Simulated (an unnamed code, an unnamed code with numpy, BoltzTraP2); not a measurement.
# Ba2TeSe (invented, alpha-NaFeO2 type): band edges, effective masses and transport, part 3 of 3

How do electrons and holes move in Ba2TeSe (invented, alpha-NaFeO2 type)? Find the band edges, their curvature and the transport coefficients against doping.

unnamed code; DFT PBEsol, scalar-relativistic, plane waves, PAW.

So far, gap on the ground-state mesh (eV): step 2 (a first look on a coarse mesh) 1.72; step 3 (rough relaxation) 1.53; step 4 (relaxing the structure) 1.55; step 5 (tight relaxation) 1.55; step 6 (bands over the whole zone) 1.55.

### 10. Transport from the interpolated bands

The bands are interpolated by star functions and summed on a fine mesh. With rigid bands and one relaxation time τ, the Seebeck coefficient is free of τ and the conductivities scale with it.

This step: DFT PBEsol, scalar-relativistic, plane waves, PAW (unnamed code with numpy post-processing).

Numbers from this step:

```yaml
hole_density_of_states_mass_at_300_k: 1.17 m_e, all valleys
electron_density_of_states_mass_at_300_k: 0.984 m_e, all valleys; rough where light
gap_used: 1.515 eV
```

Rigid bands, constant relaxation time; rows that the mesh does not resolve are left out; y agrees with x. Transport, by row, the first 40 of 48 rows:

| T (K) | doping (cm^-3, + holes) | mu - E_VBM (eV) | S x (uV/K) | S z (uV/K) | sigma/tau x (1/(Ω m s)) | sigma/tau z (1/(Ω m s)) | kappa_e/tau x (W/(m K s)) | kappa_e/tau z (W/(m K s)) | S² sigma/tau x (W/(m K² s)) | S² sigma/tau z (W/(m K² s)) | R_H, B along z (cm³/C) | Lorenz number (1e-8 V²/K²) | conductivity mass (m_e) | minority/majority carriers | mean S with tau ~ 1/DOS (uV/K) |
| --- | --- | --- | --- | --- | --- | --- | --- | --- | --- | --- | --- | --- | --- | --- | --- |
| 300 | -1.00e21 | 1.862 | -29.7 | -30.5 | 6.35e19 | 6.19e19 | 4.55e14 | 4.45e14 | 5.59e10 | 5.75e10 | -0.00546 | 2.39 | 0.448 | 1.60e-33 | -15.9 |
| 300 | -3.00e20 | 1.674 | -65.4 | -65 | 2.06e19 | 2.01e19 | 1.40e14 | 1.37e14 | 8.78e10 | 8.49e10 | -0.0181 | 2.27 | 0.415 | 8.00e-30 | -42 |
| 300 | -1.00e20 | 1.587 | -119.7 | -120.6 | 7.13e18 | 6.94e18 | 4.50e13 | 4.36e13 | 1.02e11 | 1.01e11 | -0.0542 | 2.1 | 0.399 | 7.00e-28 | -84.9 |
| 300 | -3.00e19 | 1.532 | -202.8 | -204.5 | 2.20e18 | 2.12e18 | 1.29e13 | 1.24e13 | 9.06e10 | 8.87e10 | -0.18 | 1.95 | 0.389 | 2.00e-26 | -160.3 |
| 300 | -1.00e19 | 1.496 | -290.8 | -292.6 | 7.41e17 | 7.11e17 | 4.18e12 | 4.03e12 | 6.27e10 | 6.09e10 | -0.54 | 1.88 | 0.385 | 2.40e-25 | -245.3 |
| 300 | -3.00e18 | 1.462 | -392.1 | -394 | 2.23e17 | 2.14e17 | 1.24e12 | 1.20e12 | 3.43e10 | 3.32e10 | -1.8 | 1.86 | 0.384 | 2.90e-24 | -345.4 |
| 300 | -1.00e18 | 1.433 | -486.1 | -488 | 7.45e16 | 7.13e16 | 4.13e11 | 3.98e11 | 1.76e10 | 1.70e10 | -5.4 | 1.85 | 0.384 | 2.70e-23 | -439 |
| 300 | -1.00e17 | 1.373 | -684.2 | -686.1 | 7.45e15 | 7.14e15 | 4.12e10 | 3.97e10 | 3.49e9 | 3.36e9 | -54 | 1.85 | 0.384 | 2.70e-21 | -637 |
| 300 | 1.00e17 | 0.1489 | 718 | 723.4 | 4.40e15 | 3.44e15 | 2.48e10 | 2.14e10 | 2.27e9 | 1.80e9 | 69.7 | 1.93 | 0.691 | 2.70e-21 | 651.3 |
| 300 | 1.00e18 | 0.0891 | 519.9 | 525.4 | 4.40e16 | 3.43e16 | 2.48e11 | 2.14e11 | 1.19e10 | 9.47e9 | 6.96 | 1.94 | 0.692 | 2.70e-23 | 453.4 |
| 300 | 3.00e18 | 0.0602 | 425.8 | 431.5 | 1.32e17 | 1.03e17 | 7.44e11 | 6.43e11 | 2.39e10 | 1.91e10 | 2.31 | 1.94 | 0.693 | 2.90e-24 | 359.7 |
| 300 | 1.00e19 | 0.0275 | 324.2 | 330.4 | 4.36e17 | 3.40e17 | 2.49e12 | 2.15e12 | 4.58e10 | 3.71e10 | 0.686 | 1.96 | 0.698 | 2.50e-25 | 259.3 |
| 300 | 3.00e19 | -0.0055 | 235.2 | 242.9 | 1.28e18 | 1.00e18 | 7.50e12 | 6.46e12 | 7.09e10 | 5.92e10 | 0.223 | 2.01 | 0.711 | 2.30e-26 | 173.2 |
| 300 | 1.00e20 | -0.0509 | 149.1 | 159.5 | 4.00e18 | 3.21e18 | 2.53e13 | 2.18e13 | 8.89e10 | 8.17e10 | 0.0629 | 2.15 | 0.754 | 1.20e-27 | 92.2 |
| 300 | 3.00e20 | -0.1114 | 94.4 | 105.2 | 1.05e19 | 9.08e18 | 7.44e13 | 6.53e13 | 9.34e10 | 1.00e11 | 0.0179 | 2.37 | 0.843 | 3.80e-29 | 40.4 |
| 300 | 1.00e21 | -0.2118 | 64.5 | 64.3 | 2.96e19 | 2.84e19 | 2.21e14 | 1.97e14 | 1.23e11 | 1.17e11 | 0.00427 | 2.44 | 0.966 | 2.40e-31 | 14.3 |
| 600 | -1.00e21 | 1.856 | -59.3 | -60.3 | 6.27e19 | 6.13e19 | 8.58e14 | 8.42e14 | 2.20e11 | 2.23e11 | -0.00548 | 2.28 | 0.453 | 3.00e-17 | -33.8 |
| 600 | -3.00e20 | 1.66 | -119.1 | -119.1 | 2.02e19 | 1.97e19 | 2.52e14 | 2.46e14 | 2.87e11 | 2.80e11 | -0.0182 | 2.08 | 0.421 | 4.40e-15 | -83.2 |
| 600 | -1.00e20 | 1.558 | -194.3 | -194.7 | 6.94e18 | 6.76e18 | 8.11e13 | 7.88e13 | 2.62e11 | 2.56e11 | -0.0544 | 1.95 | 0.409 | 9.60e-14 | -150.8 |
| 600 | -3.00e19 | 1.479 | -289.8 | -290.6 | 2.11e18 | 2.05e18 | 2.38e13 | 2.31e13 | 1.77e11 | 1.73e11 | -0.181 | 1.88 | 0.404 | 1.50e-12 | -242.4 |
| 600 | -1.00e19 | 1.417 | -381.9 | -382.8 | 7.08e17 | 6.86e17 | 7.89e12 | 7.64e12 | 1.03e11 | 1.01e11 | -0.543 | 1.86 | 0.402 | 1.50e-11 | -333.2 |
| 600 | -3.00e18 | 1.353 | -484.8 | -485.7 | 2.13e17 | 2.06e17 | 2.36e12 | 2.28e12 | 5.00e10 | 4.86e10 | -1.81 | 1.85 | 0.402 | 1.70e-10 | -435.6 |
| 600 | -1.00e18 | 1.296 | -579.2 | -580.1 | 7.09e16 | 6.87e16 | 7.86e11 | 7.61e11 | 2.38e10 | 2.31e10 | -5.43 | 1.85 | 0.401 | 1.50e-9 | -529.9 |
| 600 | -1.00e17 | 1.176 | -777.5 | -778.4 | 7.09e15 | 6.88e15 | 7.86e10 | 7.60e10 | 4.29e9 | 4.17e9 | -54.3 | 1.85 | 0.401 | 1.50e-7 | -728.1 |
| 600 | 1.00e17 | 0.3655 | 839.3 | 848.3 | 3.60e15 | 3.03e15 | 4.80e10 | 3.91e10 | 2.53e9 | 2.18e9 | 60.5 | 2.2 | 0.827 | 1.50e-7 | 753 |
| 600 | 1.00e18 | 0.2463 | 641 | 650 | 3.59e16 | 3.02e16 | 4.80e11 | 3.91e11 | 1.48e10 | 1.28e10 | 6.05 | 2.21 | 0.828 | 1.50e-9 | 554.7 |
| 600 | 3.00e18 | 0.1893 | 546.6 | 555.6 | 1.08e17 | 9.07e16 | 1.44e12 | 1.17e12 | 3.22e10 | 2.80e10 | 2.01 | 2.21 | 0.828 | 1.70e-10 | 460.3 |
| 600 | 1.00e19 | 0.1262 | 443.8 | 452.7 | 3.58e17 | 3.02e17 | 4.80e12 | 3.90e12 | 7.05e10 | 6.18e10 | 0.601 | 2.21 | 0.831 | 1.50e-11 | 357.5 |
| 600 | 3.00e19 | 0.0671 | 351.9 | 360.5 | 1.06e18 | 9.00e17 | 1.44e13 | 1.17e13 | 1.32e11 | 1.17e11 | 0.198 | 2.22 | 0.838 | 1.60e-12 | 265.6 |
| 600 | 1.00e20 | -0.0028 | 256.9 | 264.6 | 3.43e18 | 2.95e18 | 4.74e13 | 3.82e13 | 2.27e11 | 2.06e11 | 0.0571 | 2.26 | 0.862 | 1.20e-13 | 170.4 |
| 600 | 3.00e20 | -0.0783 | 183.7 | 187.6 | 9.60e18 | 8.49e18 | 1.38e14 | 1.09e14 | 3.24e11 | 2.99e11 | 0.0174 | 2.31 | 0.916 | 9.70e-15 | 95.8 |
| 600 | 1.00e21 | -0.1862 | 127 | 118.8 | 2.81e19 | 2.56e19 | 4.04e14 | 3.18e14 | 4.53e11 | 3.61e11 | 0.00456 | 2.29 | 1.03 | 3.60e-16 | 37.4 |
| 900 | -1.00e21 | 1.844 | -86.9 | -87.9 | 6.18e19 | 6.05e19 | 1.20e15 | 1.18e15 | 4.66e11 | 4.68e11 | -0.00549 | 2.17 | 0.459 | 1.30e-11 | -52.9 |
| 900 | -3.00e20 | 1.636 | -160.1 | -160.6 | 1.98e19 | 1.93e19 | 3.51e14 | 3.44e14 | 5.07e11 | 4.98e11 | -0.0182 | 1.97 | 0.431 | 6.50e-10 | -117.7 |
| 900 | -1.00e20 | 1.513 | -243.3 | -243.8 | 6.75e18 | 6.58e18 | 1.14e14 | 1.12e14 | 4.00e11 | 3.91e11 | -0.0546 | 1.88 | 0.421 | 9.50e-9 | -196.1 |
| 900 | -3.00e19 | 1.406 | -342.5 | -343.1 | 2.04e18 | 1.99e18 | 3.39e13 | 3.31e13 | 2.40e11 | 2.34e11 | -0.182 | 1.84 | 0.417 | 1.30e-7 | -293.1 |
| 900 | -1.00e19 | 1.317 | -435.8 | -436.5 | 6.84e17 | 6.65e17 | 1.13e13 | 1.10e13 | 1.30e11 | 1.27e11 | -0.546 | 1.83 | 0.416 | 1.20e-6 | -385.7 |
| 900 | -3.00e18 | 1.222 | -539.1 | -539.7 | 2.05e17 | 2.00e17 | 3.38e12 | 3.30e12 | 5.97e10 | 5.82e10 | -1.82 | 1.83 | 0.415 | 1.30e-5 | -488.7 |
| 900 | -1.00e18 | 1.137 | -633.5 | -634.2 | 6.85e16 | 6.66e16 | 1.14e12 | 1.11e12 | 2.75e10 | 2.68e10 | -5.45 | 1.85 | 0.415 | 1.20e-4 | -583.1 |
| 900 | -1.00e17 | 0.9588 | -819.7 | -821.8 | 6.97e15 | 6.77e15 | 2.64e11 | 2.39e11 | 4.68e9 | 4.57e9 | -53.2 | 4.11 | 0.413 | 0.012 | -776.1 |

Mean of the diagonal. The Seebeck coefficient by p-type doping:

| p-type doping (cm^-3) | 300 K (μV/K) | 600 K (μV/K) | 900 K (μV/K) |
| --- | --- | --- | --- |
| 1.0e17 | 720 | 842 | 864 |
| 1.0e18 | 522 | 644 | 725 |
| 3.0e18 | 428 | 550 | 631 |
| 1.0e19 | 326 | 447 | 528 |
| 3.0e19 | 238 | 355 | 434 |
| 1.0e20 | 153 | 260 | 335 |
| 3.0e20 | 98 | 185 | 250 |
| 1.0e21 | 64.4 | 124 | 171 |

The density of states has structure finer than the step of the table below, so its rows give means over 0.1 eV, whole bins alone (the curve runs from -1.5 to 3 eV). Peaks (eV: height): -1.18: 23.6, -0.84: 12.4.

The density of states by energy, zero at the valence-band maximum; means over each step:

energy (eV), density of states (states/eV/cell) and a bar:
```
     -1.4        3.3 ######
     -1.3        6.8 #############
     -1.2       15.6 ##############################
     -1.1        7.4 ##############
     -1.0        7.2 ##############
     -0.9        9.7 ###################
     -0.8        9.3 ##################
     -0.7        6.5 ############
     -0.6        6.1 ############
     -0.5        6.8 #############
     -0.4        5.8 ###########
     -0.3        3.0 ######
     -0.2        1.4 ###
     -0.1        0.6 #
      0.0        0.1 
      0.1        0.0 
      0.2        0.0 
      0.3        0.0 
      0.4        0.0 
      0.5        0.0 
      0.6        0.0 
      0.7        0.0 
      0.8        0.0 
      0.9        0.0 
      1.0        0.0 
      1.1        0.0 
      1.2        0.0 
      1.3        0.0 
      1.4        0.0 
      1.5        0.0 
      1.6        0.3 #
      1.7        0.5 #
      1.8        0.6 #
      1.9        0.8 #
      2.0        0.9 ##
      2.1        1.0 ##
      2.2        1.2 ##
      2.3        1.3 ##
      2.4        1.5 ###
      2.5        1.7 ###
      2.6        1.7 ###
      2.7        1.8 ###
      2.8        2.0 ####
      2.9        2.3 ####
```

Settings: bands on 18×18×18 points, 3242 star functions (5 a point), sums on 120×120×120; no shift of the gap.

The thermal density-of-states mass of electrons, 0.98 mₑ, agrees with 0.96 mₑ from the curvature and the valley count.

### 11. The same bands in BoltzTraP2

BoltzTraP2 reads the same dense bands, as an independent check.

This step: DFT PBEsol, scalar-relativistic, plane waves, PAW; rigid bands, constant relaxation time (BoltzTraP2 26.3.1).

Started as:

```sh
> btp2 -vv -n 2 interpolate -m 8 -e -0.1 -E 0.1 boltztrap.boltztrap
> btp2 -vv -n 2 integrate interpolation.bt2 300:1000:300
```

Numbers of over 12 decimals in the logs are rounded to 6 here.

Log:

```text
[... loader messages cut ...]
INFO    │ successfully loaded a VASP calculation
INFO    │ Fermi energy: 0.273559
INFO    │ Number of independent second-order linear response tensors: 2
INFO    │ Nvalence (before BANDANA) = 52.0
INFO    │ BANDANA output
INFO    │ 20 0.160138 0.188164 True
INFO    │ 21 0.184748 0.203475 True
INFO    │ 22 0.196911 0.205443 True
INFO    │ 23 0.202458 0.240639 True
INFO    │ 24 0.209257 0.245716 True
INFO    │ 25 0.213599 0.245716 True
INFO    │ 26 0.301402 0.374701 True
INFO    │ 27 0.344358 0.404004 True
INFO    │ 28 0.359823 0.431159 True
INFO    │ 29 0.360071 0.442438 True
INFO    │ Nvalence (after BANDANA chops off low and high lying bands) = 12.0
INFO    │ there are 580 irreducible k points in the input
INFO    │ 4640 irreducible k points have been requested
INFO    │ 12 unique rotations
INFO    │ 55680 total k points in the sphere
INFO    │ 4852 irreducible k points have been generated
INFO    │ the interpolation took 1.16 s
INFO    │ about to save the results to <dir>
INFO    │ saving the results took 0.213 s
INFO    │ successfully loaded a BT2 calculation
INFO    │ Fermi energy: 0.273559
INFO    │ sucessfully loaded interpolation.bt2
INFO    │ rebuilding the bands took 1.28 s
INFO    │ computing the DOS took 0.896 s
INFO    │ smoothing the DOS took 0.000515 s
INFO    │ Temperatures: [300. 600. 900.]
INFO    │ Fermi level from DFT: 0.273559
INFO    │ Refined Fermi level: 0.273613
INFO    │ Intrinsic chemical potential for each T: [0.27361255 0.27361255 0.27361255]
INFO    │ Chemical potentials: [0.18650188 0.1869766  0.18745132 0.18792604 0.18840075 0.18887547
INFO    │  ...
INFO    │ computing the FD moments took 0.0877 s
INFO    │ trace output file: interpolation.trace
INFO    │ conductivity/seebeck output file: interpolation.condtens
INFO    │ Hall coefficient output file: interpolation.halltens
INFO    │ JSON output file: interpolation.btj
```

Run time: 6.2 s. Hardware: 2 threads of AMD EPYC 9R45, shared host; peak memory 3.8 GiB.

Resolved: 1.6 or more steps of the interpolation mesh to the thermal or Fermi wavevector, and some 400 points in the thermal shell; interpolated between the rows of .condtens and .halltens to the stated doping; y agrees with x. Transport, by row:

| T (K) | doping (cm^-3, + holes) | mu - E_VBM (eV) | S x (uV/K) | S z (uV/K) | sigma/tau x (1/(Ω m s)) | sigma/tau z (1/(Ω m s)) | kappa_e/tau x (W/(m K s)) | kappa_e/tau z (W/(m K s)) | R_H xyz, B along z (cm³/C) | resolved by the mesh |
| --- | --- | --- | --- | --- | --- | --- | --- | --- | --- | --- |
| 300 | -1.00e21 | 1.862 | -29.4 | -30.3 | 6.35e19 | 6.17e19 | 4.55e14 | 4.45e14 | -0.00546 | yes |
| 300 | -3.00e20 | 1.674 | -65.4 | -65 | 2.06e19 | 2.01e19 | 1.40e14 | 1.36e14 | -0.0181 | yes |
| 300 | -1.00e20 | 1.587 | -120 | -120.6 | 7.12e18 | 6.94e18 | 4.50e13 | 4.36e13 | -0.0544 | yes |
| 300 | -3.00e19 | 1.531 | -202.6 | -203.9 | 2.19e18 | 2.12e18 | 1.29e13 | 1.25e13 | -0.182 | yes |
| 300 | -1.00e19 | 1.496 | -289.8 | -291.4 | 7.38e17 | 7.12e17 | 4.22e12 | 4.07e12 | -0.545 | yes |
| 300 | -1.00e18 | 1.433 | -484.8 | -486.4 | 7.43e16 | 7.15e16 | 4.15e11 | 4.01e11 | -5.44 | yes |
| 300 | 1.00e18 | 0.0891 | 519.7 | 524.8 | 4.37e16 | 3.42e16 | 2.50e11 | 2.15e11 | 6.94 | yes |
| 300 | 1.00e19 | 0.0274 | 324.6 | 330 | 4.33e17 | 3.39e17 | 2.50e12 | 2.16e12 | 0.682 | yes |
| 300 | 3.00e19 | -0.0057 | 236.1 | 242.8 | 1.28e18 | 1.00e18 | 7.50e12 | 6.48e12 | 0.221 | yes |
| 300 | 1.00e20 | -0.0512 | 149.6 | 159.6 | 4.00e18 | 3.20e18 | 2.52e13 | 2.18e13 | 0.0625 | yes |
| 300 | 3.00e20 | -0.1115 | 94.5 | 105.8 | 1.05e19 | 9.04e18 | 7.45e13 | 6.54e13 | 0.0179 | yes |
| 300 | 1.00e21 | -0.2118 | 64.4 | 63.9 | 2.96e19 | 2.84e19 | 2.21e14 | 1.97e14 | 0.00428 | yes |
| 600 | -1.00e21 | 1.856 | -59.1 | -60.5 | 6.27e19 | 6.12e19 | 8.59e14 | 8.42e14 | -0.00548 | yes |
| 600 | -3.00e20 | 1.66 | -119.1 | -118.8 | 2.02e19 | 1.97e19 | 2.52e14 | 2.46e14 | -0.0182 | yes |
| 600 | -1.00e20 | 1.558 | -194.4 | -194.5 | 6.94e18 | 6.76e18 | 8.12e13 | 7.88e13 | -0.0545 | yes |
| 600 | -3.00e19 | 1.479 | -289.8 | -290.2 | 2.11e18 | 2.05e18 | 2.39e13 | 2.31e13 | -0.182 | yes |
| 600 | -1.00e19 | 1.417 | -381.8 | -382.3 | 7.06e17 | 6.86e17 | 7.90e12 | 7.65e12 | -0.545 | yes |
| 600 | -1.00e18 | 1.295 | -579 | -579.6 | 7.08e16 | 6.87e16 | 7.87e11 | 7.61e11 | -5.45 | yes |
| 600 | 1.00e18 | 0.2463 | 641.3 | 650.1 | 3.59e16 | 3.02e16 | 4.79e11 | 3.90e11 | 6.02 | yes |
| 600 | 1.00e19 | 0.1261 | 444.2 | 452.9 | 3.58e17 | 3.01e17 | 4.79e12 | 3.90e12 | 0.598 | yes |
| 600 | 3.00e19 | 0.067 | 352.2 | 360.7 | 1.06e18 | 8.98e17 | 1.43e13 | 1.16e13 | 0.197 | yes |
| 600 | 1.00e20 | -0.0029 | 257.3 | 264.9 | 3.43e18 | 2.94e18 | 4.74e13 | 3.82e13 | 0.0569 | yes |
| 600 | 3.00e20 | -0.0784 | 183.8 | 187.9 | 9.61e18 | 8.48e18 | 1.38e14 | 1.09e14 | 0.0174 | yes |
| 600 | 1.00e21 | -0.1862 | 127 | 118.8 | 2.82e19 | 2.55e19 | 4.04e14 | 3.17e14 | 0.00457 | yes |
| 900 | -1.00e21 | 1.844 | -86.9 | -88.1 | 6.18e19 | 6.05e19 | 1.20e15 | 1.18e15 | -0.00549 | yes |
| 900 | -3.00e20 | 1.636 | -160.1 | -160.5 | 1.98e19 | 1.93e19 | 3.51e14 | 3.45e14 | -0.0182 | yes |
| 900 | -1.00e20 | 1.513 | -243.3 | -243.6 | 6.75e18 | 6.57e18 | 1.14e14 | 1.12e14 | -0.0546 | yes |
| 900 | -3.00e19 | 1.406 | -342.5 | -342.9 | 2.04e18 | 1.99e18 | 3.39e13 | 3.32e13 | -0.182 | yes |
| 900 | -1.00e19 | 1.317 | -435.8 | -436.2 | 6.83e17 | 6.65e17 | 1.13e13 | 1.10e13 | -0.546 | yes |
| 900 | -1.00e18 | 1.137 | -633.5 | -633.9 | 6.84e16 | 6.66e16 | 1.13e12 | 1.11e12 | -5.46 | yes |
| 900 | 1.00e18 | 0.4376 | 725.8 | 723.8 | 3.02e16 | 2.59e16 | 6.14e11 | 4.66e11 | 5.58 | yes |
| 900 | 1.00e19 | 0.2584 | 528.6 | 526.4 | 3.02e17 | 2.58e17 | 5.83e12 | 4.36e12 | 0.557 | yes |
| 900 | 3.00e19 | 0.1719 | 435.2 | 432.8 | 9.00e17 | 7.72e17 | 1.74e13 | 1.30e13 | 0.185 | yes |
| 900 | 1.00e20 | 0.0742 | 335.9 | 332.5 | 2.95e18 | 2.54e18 | 5.70e13 | 4.26e13 | 0.0544 | yes |
| 900 | 3.00e20 | -0.0221 | 252.2 | 246.2 | 8.50e18 | 7.35e18 | 1.63e14 | 1.22e14 | 0.0174 | yes |
| 900 | 1.00e21 | -0.1459 | 174.9 | 162.4 | 2.57e19 | 2.21e19 | 4.68e14 | 3.56e14 | 0.00487 | yes |

Where its mesh resolves the carriers it lies within 2 µV/K of the own sums, in the mean over directions.

### 12. Transport again, with the gap or the interpolation changed

Another number of star functions tests whether the interpolation has settled.

This step: DFT PBEsol, scalar-relativistic, plane waves, PAW (unnamed code with numpy post-processing).

This step gave:

```yaml
electron_density_of_states_mass_at_300_k: 0.985 m_e, all valleys; rough where light
```

Mean of the diagonal. Seebeck coefficient against n-type doping:

| n-type doping (cm^-3) | 300 K (μV/K) | 600 K (μV/K) | 900 K (μV/K) |
| --- | --- | --- | --- |
| 1.0e17 | -685 | -778 | -820 |
| 1.0e18 | -487 | -580 | -634 |
| 3.0e18 | -393 | -485 | -539 |
| 1.0e19 | -292 | -382 | -436 |
| 3.0e19 | -204 | -290 | -343 |
| 1.0e20 | -120 | -194 | -244 |
| 3.0e20 | -65.2 | -119 | -160 |
| 1.0e21 | -30 | -59.7 | -87.3 |

Mean of the diagonal. Table of Seebeck coefficient by p-type doping:

| p-type doping (cm^-3) | 300 K (μV/K) | 600 K (μV/K) | 900 K (μV/K) |
| --- | --- | --- | --- |
| 1.0e17 | 720 | 842 | 864 |
| 1.0e18 | 522 | 644 | 725 |
| 3.0e18 | 428 | 550 | 631 |
| 1.0e19 | 326 | 447 | 528 |
| 3.0e19 | 238 | 355 | 434 |
| 1.0e20 | 153 | 260 | 335 |
| 3.0e20 | 98.1 | 185 | 250 |
| 1.0e21 | 64.4 | 124 | 171 |

Settings: bands on 18×18×18 points, 7658 star functions (12 a point), sums on 120×120×120; no shift of the gap.

For p-type 1e18 cm⁻³ at 900 K the Seebeck coefficient goes from 725 to 725 µV/K.

### 13. What came out

* gap: 1.515 eV, indirect
* valence-band maximum: Γ
* conduction-band minimum: F
* electron masses (mₑ): 0.27, 0.282, 1.31
* electron valleys: 3
* hole masses along [100], from the top branch down (mₑ): 0.893, 0.216
* hole masses along [001], from the top branch down (mₑ): 0.671, 0.671
* Seebeck coefficient at 300 K, n-type 1e19 cm⁻³ (x, y, z): -291, -291, -293 µV/K
* Seebeck coefficient at 300 K, p-type 1e19 cm⁻³ (x, y, z): 324, 324, 330 µV/K

In words: Ba2TeSe (invented, alpha-NaFeO2 type) has an indirect gap of 1.52 eV at this level, from Γ to F, with conductivity masses of 0.37 mₑ (from the curvature) for electrons and 0.69 mₑ (thermal average) for holes. The conduction valley is strongly anisotropic: its heaviest mass is 4.9 times its lightest. The valence top is 2-fold degenerate, so holes have several branches whose masses depend on direction. At 1e20 cm⁻³ and 300 K the power factor over τ is larger for electrons, by a factor of 1.2; equal relaxation times are assumed, which favours heavy bands. BoltzTraP2 and the finer own interpolation differ by 0 µV/K in the median over 36 shared points, 1 at most. Between 1e17 and 1e18 cm⁻³ the Seebeck coefficient of holes falls by 198 µV/K, the (k/e) ln 10 = 198 µV/K a decade of a non-degenerate gas. The Lorenz number goes from 1.93 there (1.86 for one parabolic band at constant τ) to 2.44 at 1e21 cm⁻³, near the degenerate limit of 2.44, in 1e-8 V²/K². Semilocal functionals usually give gaps that are too small, and light masses that are too light along with them. Spin–orbit coupling is left out, which can shift and split bands of the heavier elements. The structure was built on a prototype and is not known to exist; its stability against other structures was not tested.

[Launcher and loader lines and one remark on files are left out of these logs.]

[Logs are printed without paths, hosts, clocks, repeated set-up lines and the standing remarks that a program may print on its own settings, such as how far it seeks lower states.]

[Hosts, paths, dates, database ids (printed as entryN), source tags and the programs' standing remarks are cut or masked in the printed files.]
